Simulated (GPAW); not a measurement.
# Screening of a field by 1T-PdTe2 monolayer

Aim: the dipole that a field along the normal induces in 1T-PdTe2 monolayer.

Program: GPAW 26.7.0. Level of theory: GPAW, PAW setups; layer in a repeated cell with vacuum, relaxation of atoms and in-plane cell, in the first sound run; inputs show where later runs differ. Results are calculated unless marked as measured.

## 1. The starting structure

The cell holds 3 atoms: 2 Te and 1 Pd. Its edges and angles: a = 4.030 Å, b = 4.030 Å, c = 18.541 Å, α = 90.0°, β = 90.0°, γ = 120.0°. Vacuum lies along c.

## 2. Relaxation

Forces are removed first; all later runs use this geometry.

run.py

```python
import json
import numpy as np
from ase import Atoms
from ase.filters import FrechetCellFilter
from ase.optimize import BFGS
from gpaw import GPAW, PW

slab = Atoms(
    ['Te', 'Pd', 'Te'],
    positions=[
        [2.01500, 1.16336, 8.00000],
        [0.00000, 0.00000, 9.27050],
        [-0.00000, 2.32672, 10.54100]],
    cell=[[4.03, 0.0, 0.0], [-2.015, 3.49008, 0.0], [0.0, 0.0, 18.541]],
    pbc=[True, True, True])

slab.calc = GPAW(mode=PW(600), xc='PBE', kpts={'size': (9, 9, 1), 'gamma': True},
                 occupations={'name': 'fermi-dirac', 'width': 0.05}, nbands='160%',
                 convergence={'density': 1e-05}, maxiter=200,
                 symmetry={'tolerance': 1e-3}, txt='slab.txt')
result = {}
# The in-plane cell is free; stress needs a cell that repeats along all three vectors
path = []
opt = BFGS(FrechetCellFilter(slab, mask=[1, 1, 0, 0, 0, 1]), maxstep=0.2)
opt.attach(lambda: path.append((slab.get_potential_energy(), slab.positions.tolist(), slab.get_forces().tolist())))
result['relaxed'] = bool(opt.run(fmax=0.02, steps=45))
result['path'] = path
result['cell'] = slab.cell.tolist()
print('in-plane lattice', slab.cell.cellpar().round(4)[[0, 1, 5]])
energy = slab.get_potential_energy()
fermi = slab.calc.get_fermi_level()
v = slab.calc.get_electrostatic_potential().mean((0, 1)) - fermi
n = slab.calc.get_pseudo_density().mean((0, 1))
L = slab.cell[2, 2]
z = np.arange(len(v)) * L / len(v)
low, high = slab.positions[:, 2].min(), slab.positions[:, 2].max()
below, above = np.interp([low - 5.8, high + 5.8], z, v)
slopes = [np.interp(x, z, np.gradient(v, z)) for x in (low - 5.8, high + 5.8)]
eps = np.array([[slab.calc.get_eigenvalues(k, s) for k in range(len(slab.calc.get_ibz_k_points()))]
                for s in range(slab.calc.get_number_of_spins())]) - fermi
top, bottom = eps[eps < 0].max(), eps[eps > 0].min()
dipole = slab.get_dipole_moment()[2]
print(f'energy {energy:.4f} eV, Fermi level {fermi:.4f} eV, dipole {dipole:.5f} e A')
print(f'potential 5.8 A off the faces, from the Fermi level: lower {below:.4f} eV, upper {above:.4f} eV')
print(f'slope of the potential there: lower {slopes[0]:.5f}, upper {slopes[1]:.5f} eV/A')
print(f'nearest levels on the mesh: {top:.4f} and {bottom:.4f} eV')
print('magnetic moment', round(slab.get_magnetic_moment(), 3))
result.update(energy=energy, fermi=fermi, dipole=dipole, below=below, above=above, slopes=slopes, edges=[top, bottom],
              z=z.tolist(), v=v.tolist(), n=n.tolist(), positions=slab.positions.tolist(),
              forces=slab.get_forces(apply_constraint=False).tolist(), moments=slab.get_magnetic_moments().tolist())
json.dump(result, open('result.json', 'w'))
```

Started as:

```bash
> OMP_NUM_THREADS=1 OPENBLAS_NUM_THREADS=1 python run.py
```

The log of the run:

```text
Step          Energy          fmax
BFGS:    0      -10.939502        0.955888
BFGS:    1      -10.973721        0.742104
BFGS:    2      -11.019234        0.188644
BFGS:    3      -11.021310        0.181544
BFGS:    4      -11.024904        0.228830
BFGS:    5      -11.029494        0.216143
BFGS:    6      -11.033430        0.120939
BFGS:    7      -11.034629        0.035461
BFGS:    8      -11.034772        0.004849
in-plane lattice [  4.0176   4.0176 120.    ]
energy -11.0332 eV, Fermi level -1.0132 eV, dipole -0.00051 e A
potential 5.8 A off the faces, from the Fermi level: lower 4.5330 eV, upper 4.5330 eV
slope of the potential there: lower 0.00005, upper -0.00005 eV/A
nearest levels on the mesh: -0.0871 and 0.1531 eV
magnetic moment 0.0
```

Elapsed: 5.1 min, on 1 thread of Intel Xeon 6975P-C (Granite Rapids), shared host; peak memory 0.36 GiB.

This step gave:

| Item | Value |
| --- | --- |
| dipole along the normal | -5.15e-4 e·Å |
| levels nearest the Fermi level on the mesh | -0.08712, 0.1531 eV from the Fermi level |

The electrostatic potential energy of an electron (without an applied field's), less the Fermi level, planar mean by z:

| z (Å) | electrostatic potential energy of an electron (without an applied field's), less the Fermi level, planar mean (eV) |
| --- | --- |
| 0.0 | 4.53 |
| 0.5 | 4.53 |
| 1.0 | 4.53 |
| 1.5 | 4.53 |
| 2.0 | 4.53 |
| 2.5 | 4.53 |
| 3.0 | 4.53 |
| 3.5 | 4.53 |
| 4.0 | 4.53 |
| 4.5 | 4.53 |
| 5.0 | 4.51 |
| 5.5 | 4.45 |
| 6.0 | 4.23 |
| 6.5 | 3.39 |
| 7.0 | 0.252 |
| 7.5 | -9.05 |
| 8.0 | -15.1 |
| 8.5 | -7.31 |
| 9.0 | -9.14 |
| 9.5 | -9.56 |
| 10.0 | -6.97 |
| 10.5 | -14.7 |
| 11.0 | -10.1 |
| 11.5 | -0.220 |
| 12.0 | 3.26 |
| 12.5 | 4.20 |
| 13.0 | 4.44 |
| 13.5 | 4.51 |
| 14.0 | 4.53 |
| 14.5 | 4.53 |
| 15.0 | 4.53 |
| 15.5 | 4.53 |
| 16.0 | 4.53 |
| 16.5 | 4.53 |
| 17.0 | 4.53 |
| 17.5 | 4.53 |
| 18.0 | 4.53 |

The pseudo valence density, planar mean oscillates, so the rows of the table below give means over windows of 1 Å about each position, cut where the curve ends. Its maxima inside the range that stand out by 2 % of the span (Å: e/Å³): 7.4: 0.234, 9.4: 1.33, 11.1: 0.234. Its minima: 7.9: 0.113, 10.6: 0.113.

Pseudo valence density, planar mean against z; means over each step:

| z (Å) | pseudo valence density, planar mean (e/Å³) |
| --- | --- |
| 4 | 8.5e-5 |
| 5 | 0.00111 |
| 6 | 0.0162 |
| 7 | 0.146 |
| 8 | 0.214 |
| 9 | 0.906 |
| 10 | 0.476 |
| 11 | 0.176 |
| 12 | 0.0633 |
| 13 | 0.00472 |
| 14 | 3.4e-4 |
| 15 | 2.6e-5 |

The relaxation lowered the energy of the cell by 0.0956 eV (energies extrapolated to zero smearing; the optimiser's log prints free energies). The largest force left on a free atom is 0.0048 eV/Å.

## 3. The slab's potential

With the geometry fixed, the planar mean of the potential gives the vacuum level on each side.

This step: GPAW, PAW setups; slab in vacuum (GPAW 26.7.0).

The cell differs from the one that the last finished run ended in (c 18.541 → 18.761 Å).

Edit run.py of step 2 so:

```diff
@@ -3,4 +3,2 @@
 from ase import Atoms
-from ase.filters import FrechetCellFilter
-from ase.optimize import BFGS
 from gpaw import GPAW, PW
@@ -10,21 +8,14 @@
     positions=[
-        [2.01500, 1.16336, 8.00000],
-        [0.00000, 0.00000, 9.27050],
-        [-0.00000, 2.32672, 10.54100]],
-    cell=[[4.03, 0.0, 0.0], [-2.015, 3.49008, 0.0], [0.0, 0.0, 18.541]],
-    pbc=[True, True, True])
+        [2.00882, 1.15979, 8.00000],
+        [-0.00000, -0.00000, 9.38036],
+        [-0.00000, 2.31959, 10.76072]],
+    cell=[[4.01765, -0.0, 0.0], [-2.00882, 3.47938, 0.0], [0.0, 0.0, 18.7607]],
+    pbc=[True, True, False])
 
-slab.calc = GPAW(mode=PW(600), xc='PBE', kpts={'size': (9, 9, 1), 'gamma': True},
+slab.calc = GPAW(mode=PW(400), xc='PBE', kpts={'size': (9, 9, 1), 'gamma': True},
                  occupations={'name': 'fermi-dirac', 'width': 0.05}, nbands='160%',
                  convergence={'density': 1e-05}, maxiter=200,
+                 poissonsolver={'dipolelayer': 'xy'},
                  symmetry={'tolerance': 1e-3}, txt='slab.txt')
 result = {}
-# The in-plane cell is free; stress needs a cell that repeats along all three vectors
-path = []
-opt = BFGS(FrechetCellFilter(slab, mask=[1, 1, 0, 0, 0, 1]), maxstep=0.2)
-opt.attach(lambda: path.append((slab.get_potential_energy(), slab.positions.tolist(), slab.get_forces().tolist())))
-result['relaxed'] = bool(opt.run(fmax=0.02, steps=45))
-result['path'] = path
-result['cell'] = slab.cell.tolist()
-print('in-plane lattice', slab.cell.cellpar().round(4)[[0, 1, 5]])
 energy = slab.get_potential_energy()
```

The log of the run:

```text
energy -10.9696 eV, Fermi level -1.0531 eV, dipole -0.00024 e A
potential 5.8 A off the faces, from the Fermi level: lower 4.5340 eV, upper 4.5310 eV
slope of the potential there: lower 0.00001, upper -0.00001 eV/A
nearest levels on the mesh: -0.0874 and 0.1534 eV
magnetic moment 0.0
```

Run time: 28 s. Hardware: 1 thread; peak memory 0.2 GiB.

Numbers from this step:

```yaml
dipole_along_the_normal: -2.40e-4 e·Å
levels_nearest_the_fermi_level_on_the_mesh: -0.08740, 0.1534 eV from the Fermi level
upper_work_function: 4.531 eV
lower_work_function: 4.534 eV
```

Electrostatic potential energy of an electron (without an applied field's), less the Fermi level, planar mean against z:

| z (Å) | electrostatic potential energy of an electron (without an applied field's), less the Fermi level, planar mean (eV) |
| --- | --- |
| 0.0 | 4.53 |
| 0.5 | 4.53 |
| 1.0 | 4.53 |
| 1.5 | 4.53 |
| 2.0 | 4.53 |
| 2.5 | 4.53 |
| 3.0 | 4.53 |
| 3.5 | 4.53 |
| 4.0 | 4.53 |
| 4.5 | 4.53 |
| 5.0 | 4.52 |
| 5.5 | 4.47 |
| 6.0 | 4.31 |
| 6.5 | 3.68 |
| 7.0 | 1.32 |
| 7.5 | -6.39 |
| 8.0 | -15.6 |
| 8.5 | -8.70 |
| 9.0 | -7.96 |
| 9.5 | -10.5 |
| 10.0 | -6.55 |
| 10.5 | -13.0 |
| 11.0 | -12.6 |
| 11.5 | -1.76 |
| 12.0 | 2.82 |
| 12.5 | 4.08 |
| 13.0 | 4.41 |
| 13.5 | 4.50 |
| 14.0 | 4.52 |
| 14.5 | 4.53 |
| 15.0 | 4.53 |
| 15.5 | 4.53 |
| 16.0 | 4.53 |
| 16.5 | 4.53 |
| 17.0 | 4.53 |
| 17.5 | 4.53 |
| 18.0 | 4.53 |
| 18.5 | 4.53 |

The pseudo valence density, planar mean oscillates, so the rows of the table below give means over windows of 1 Å about each position, cut where the curve ends. Its maxima inside the range that stand out by 2 % of the span (Å: e/Å³): 7.5: 0.235, 9.4: 1.39, 11.3: 0.235. Its minima: 7.9: 0.104, 10.8: 0.104.

Pseudo valence density, planar mean against z; means over each step:

| z (Å) | pseudo valence density, planar mean (e/Å³) |
| --- | --- |
| 4 | 6.5e-5 |
| 5 | 8.6e-4 |
| 6 | 0.0122 |
| 7 | 0.126 |
| 8 | 0.198 |
| 9 | 0.814 |
| 10 | 0.584 |
| 11 | 0.179 |
| 12 | 0.0817 |
| 13 | 0.00629 |
| 14 | 4.5e-4 |
| 15 | 3.6e-5 |

The potential is flat to 1.4e-5 eV/Å where it is read, so the vacuum is wide enough.

## 4. In a field

A uniform field along the normal polarises the slab; the atoms stay fixed, so this is the electronic response alone.

Edit run.py of step 3 so:

```diff
@@ -4,2 +4,3 @@
 from gpaw import GPAW, PW
+from gpaw.external import ConstantElectricField
 
@@ -18,2 +19,3 @@
                  poissonsolver={'dipolelayer': 'xy'},
+                 external=ConstantElectricField(-0.2, [0, 0, 1]),
                  symmetry={'tolerance': 1e-3}, txt='slab.txt')
```

The log of the run:

```text
energy -10.9782 eV, Fermi level -1.0562 eV, dipole -0.08562 e A
potential 5.8 A off the faces, from the Fermi level: lower 3.9828 eV, upper 5.0917 eV
slope of the potential there: lower -0.00003, upper -0.00006 eV/A
nearest levels on the mesh: -0.0874 and 0.1533 eV
magnetic moment 0.0
```

It took 92 s on 1 thread; peak memory 0.31 GiB.

Numbers from this step:

```yaml
dipole_along_the_normal: -0.08562 e·Å
levels_nearest_the_fermi_level_on_the_mesh: -0.08736, 0.1533 eV from the Fermi level
potential_below_the_slab_the_applied_field_s_own_ramp_left_out: 3.983 eV from the Fermi level
potential_above_the_slab_the_applied_field_s_own_ramp_left_out: 5.092 eV from the Fermi level
```

Electrostatic potential energy of an electron (without an applied field's), less the Fermi level, planar mean against z:

z (Å), electrostatic potential energy of an electron (without an applied field's), less the Fermi level, planar mean (eV) and a bar from the least value:
```
        0        4.5 #############################
        1        4.0 ############################
        2        4.0 ############################
        3        4.0 ############################
        4        4.0 ############################
        5        4.0 ############################
        6        3.8 ############################
        7        0.9 ########################
        8      -15.8 
        9       -8.0 ###########
       10       -6.4 #############
       11      -12.3 #####
       12        3.3 ###########################
       13        5.0 ##############################
       14        5.1 ##############################
       15        5.1 ##############################
       16        5.1 ##############################
       17        5.1 ##############################
       18        5.1 ##############################
```

The dipole is now -0.0856 e Å, against -2.4e-4 in the run without a field.

## 5. Field on

Edit run.py of step 4 so:

```diff
@@ -19,3 +19,3 @@
                  poissonsolver={'dipolelayer': 'xy'},
-                 external=ConstantElectricField(-0.2, [0, 0, 1]),
+                 external=ConstantElectricField(-0.1, [0, 0, 1]),
                  symmetry={'tolerance': 1e-3}, txt='slab.txt')
```

The log of the run:

```text
energy -10.9718 eV, Fermi level -1.0539 eV, dipole -0.04279 e A
potential 5.8 A off the faces, from the Fermi level: lower 4.2565 eV, upper 4.8107 eV
slope of the potential there: lower -0.00000, upper -0.00004 eV/A
nearest levels on the mesh: -0.0874 and 0.1533 eV
magnetic moment 0.0
```

Elapsed: 65 s, on 1 thread; peak memory 0.3 GiB.

Numbers from this step:

```yaml
dipole_along_the_normal: -0.04279 e·Å
levels_nearest_the_fermi_level_on_the_mesh: -0.08739, 0.1533 eV from the Fermi level
potential_below_the_slab_the_applied_field_s_own_ramp_left_out: 4.257 eV from the Fermi level
potential_above_the_slab_the_applied_field_s_own_ramp_left_out: 4.811 eV from the Fermi level
```

Table of electrostatic potential energy of an electron (without an applied field's), less the Fermi level, planar mean by z:

| z (Å) | electrostatic potential energy of an electron (without an applied field's), less the Fermi level, planar mean (eV) |
| --- | --- |
| 0.0 | 4.53 |
| 0.5 | 4.26 |
| 1.0 | 4.26 |
| 1.5 | 4.26 |
| 2.0 | 4.26 |
| 2.5 | 4.26 |
| 3.0 | 4.26 |
| 3.5 | 4.26 |
| 4.0 | 4.26 |
| 4.5 | 4.25 |
| 5.0 | 4.24 |
| 5.5 | 4.20 |
| 6.0 | 4.04 |
| 6.5 | 3.43 |
| 7.0 | 1.09 |
| 7.5 | -6.57 |
| 8.0 | -15.7 |
| 8.5 | -8.79 |
| 9.0 | -8.00 |
| 9.5 | -10.5 |
| 10.0 | -6.49 |
| 10.5 | -12.9 |
| 11.0 | -12.4 |
| 11.5 | -1.55 |
| 12.0 | 3.06 |
| 12.5 | 4.34 |
| 13.0 | 4.68 |
| 13.5 | 4.77 |
| 14.0 | 4.80 |
| 14.5 | 4.81 |
| 15.0 | 4.81 |
| 15.5 | 4.81 |
| 16.0 | 4.81 |
| 16.5 | 4.81 |
| 17.0 | 4.81 |
| 17.5 | 4.81 |
| 18.0 | 4.81 |
| 18.5 | 4.73 |

The dipole is now -0.0428 e Å, against -2.4e-4 in the run without a field.

## 6. Field on

Edit run.py of step 5 so:

```diff
@@ -19,3 +19,3 @@
                  poissonsolver={'dipolelayer': 'xy'},
-                 external=ConstantElectricField(-0.1, [0, 0, 1]),
+                 external=ConstantElectricField(-0.05, [0, 0, 1]),
                  symmetry={'tolerance': 1e-3}, txt='slab.txt')
```

The log of the run:

```text
energy -10.9702 eV, Fermi level -1.0533 eV, dipole -0.02139 e A
potential 5.8 A off the faces, from the Fermi level: lower 4.3942 eV, upper 4.6713 eV
slope of the potential there: lower 0.00001, upper -0.00004 eV/A
nearest levels on the mesh: -0.0874 and 0.1533 eV
magnetic moment 0.0
```

Wall time 78 s (1 thread); peak memory 0.3 GiB.

## 7. In a field

Edit run.py of step 6 so:

```diff
@@ -19,3 +19,3 @@
                  poissonsolver={'dipolelayer': 'xy'},
-                 external=ConstantElectricField(-0.05, [0, 0, 1]),
+                 external=ConstantElectricField(0.05, [0, 0, 1]),
                  symmetry={'tolerance': 1e-3}, txt='slab.txt')
```

The log of the run:

```text
energy -10.9702 eV, Fermi level -1.0533 eV, dipole 0.02139 e A
potential 5.8 A off the faces, from the Fermi level: lower 4.6713 eV, upper 4.3942 eV
slope of the potential there: lower 0.00004, upper -0.00001 eV/A
nearest levels on the mesh: -0.0874 and 0.1533 eV
magnetic moment 0.0
```

Elapsed: 84 s, on 1 thread; peak memory 0.29 GiB.

Electrostatic potential energy of an electron (without an applied field's), less the Fermi level, planar mean against z:

| z (Å) | electrostatic potential energy of an electron (without an applied field's), less the Fermi level, planar mean (eV) |
| --- | --- |
| 0.0 | 4.53 |
| 0.5 | 4.67 |
| 1.0 | 4.67 |
| 1.5 | 4.67 |
| 2.0 | 4.67 |
| 2.5 | 4.67 |
| 3.0 | 4.67 |
| 3.5 | 4.67 |
| 4.0 | 4.67 |
| 4.5 | 4.67 |
| 5.0 | 4.65 |
| 5.5 | 4.61 |
| 6.0 | 4.44 |
| 6.5 | 3.80 |
| 7.0 | 1.43 |
| 7.5 | -6.30 |
| 8.0 | -15.5 |
| 8.5 | -8.65 |
| 9.0 | -7.94 |
| 9.5 | -10.5 |
| 10.0 | -6.58 |
| 10.5 | -13.1 |
| 11.0 | -12.7 |
| 11.5 | -1.86 |
| 12.0 | 2.71 |
| 12.5 | 3.95 |
| 13.0 | 4.28 |
| 13.5 | 4.36 |
| 14.0 | 4.39 |
| 14.5 | 4.39 |
| 15.0 | 4.39 |
| 15.5 | 4.39 |
| 16.0 | 4.39 |
| 16.5 | 4.39 |
| 17.0 | 4.39 |
| 17.5 | 4.39 |
| 18.0 | 4.39 |
| 18.5 | 4.44 |

## 8. In a field

Edit run.py of step 7 so:

```diff
@@ -19,3 +19,3 @@
                  poissonsolver={'dipolelayer': 'xy'},
-                 external=ConstantElectricField(0.05, [0, 0, 1]),
+                 external=ConstantElectricField(0.1, [0, 0, 1]),
                  symmetry={'tolerance': 1e-3}, txt='slab.txt')
```

The log of the run:

```text
energy -10.9718 eV, Fermi level -1.0539 eV, dipole 0.04279 e A
potential 5.8 A off the faces, from the Fermi level: lower 4.8107 eV, upper 4.2565 eV
slope of the potential there: lower 0.00004, upper 0.00000 eV/A
nearest levels on the mesh: -0.0874 and 0.1533 eV
magnetic moment 0.0
```

Wall time 87 s (1 thread); peak memory 0.3 GiB.

Electrostatic potential energy of an electron (without an applied field's), less the Fermi level, planar mean against z:

z (Å), electrostatic potential energy of an electron (without an applied field's), less the Fermi level, planar mean (eV) and a bar from the least value:
```
        0        4.5 ##############################
        1        4.8 ##############################
        2        4.8 ##############################
        3        4.8 ##############################
        4        4.8 ##############################
        5        4.8 ##############################
        6        4.6 ##############################
        7        1.5 #########################
        8      -15.4 
        9       -7.9 ###########
       10       -6.6 #############
       11      -12.7 ####
       12        2.6 ###########################
       13        4.1 #############################
       14        4.2 #############################
       15        4.3 #############################
       16        4.3 #############################
       17        4.3 #############################
       18        4.3 #############################
```

The dipole is now 0.0428 e Å, against -2.4e-4 in the run without a field.

## 9. Field on

Edit run.py of step 8 so:

```diff
@@ -19,3 +19,3 @@
                  poissonsolver={'dipolelayer': 'xy'},
-                 external=ConstantElectricField(0.1, [0, 0, 1]),
+                 external=ConstantElectricField(0.2, [0, 0, 1]),
                  symmetry={'tolerance': 1e-3}, txt='slab.txt')
```

The log of the run:

```text
energy -10.9782 eV, Fermi level -1.0562 eV, dipole 0.08562 e A
potential 5.8 A off the faces, from the Fermi level: lower 5.0917 eV, upper 3.9828 eV
slope of the potential there: lower 0.00006, upper 0.00003 eV/A
nearest levels on the mesh: -0.0874 and 0.1533 eV
magnetic moment 0.0
```

Run time: 66 s. Hardware: 1 thread; peak memory 0.29 GiB.

The dipole is now 0.0856 e Å, against -2.4e-4 in the run without a field.

[end of part 1 of 2]

[Logs are printed without paths, hosts, clocks, repeated set-up lines and the standing remarks that a program may print on its own settings, such as how far it seeks lower states.]

[Hosts, paths, dates, database ids (printed as entryN), source tags and the programs' standing remarks are cut or masked in the printed files.]
